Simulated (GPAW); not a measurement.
Records of electronic-structure calculations.

**STM contrast on 1T-VSe2 monolayer**

The cell holds 3 atoms: 2 Se and 1 V. Cell: a = 3.352 Å, b = 3.352 Å, c = 21.155 Å, α = 90.0°, β = 90.0°, γ = 120.0°. Vacuum lies along c.

| Item | Value |
| --- | --- |
| method | GPAW, PAW setups; slab in vacuum (and 1 further level or step) |
| program | GPAW 26.7.0 |
| settings of one run | mode pw, cutoff 400 eV, PBE, k mesh (12, 12), fermi-dirac smearing, smearing width 0.05 eV, nbands 160, dipole on, probe 6.8 Å, height 4 Å, vac 9 Å, STM (-2, -1, 1.5) V, collinear spin, starting moments 0 1 0 μB |
| cost | 3 runs, 8.7 min in all on 1 thread of INTEL XEON PLATINUM 8581C at 2.30GHz (Emerald Rapids), shared host (the runs of this entry) |
| notes | The images are of Tersoff-Hamann type: an s-wave tip, no tip-sample forces, heights closer than in a microscope. One magnetic start was tried; another order may lie lower. The layer’s cell and atoms come from the relaxation; spin-orbit coupling and temperature are left out. |
| work function, both faces | 5.00 eV |
| dipole along the normal | 3.5e-4 e Å, near the numerical noise |
| corrugation at -2 V | 0.163 Å |
| corrugation at -1 V | 0.203 Å as printed, 0.15 Å or less without short-wave noise |
| corrugation at 1.5 V | 0.0516 Å |

At -1 V GPAW's map carries short-wave noise, which can't be real at this height: without waves under 1.5 Å it spans 0.15 Å against 0.20 Å printed. The reading below uses the filtered value, which may still be too high. The corrugation at constant current is largest at -2 V, where the tip height varies by 0.16 Å over the cell. Negative sample bias images filled states, positive bias empty ones.

[Hosts, paths, dates, database ids (printed as entryN), source tags and the programs' standing remarks are cut or masked in the printed files.]
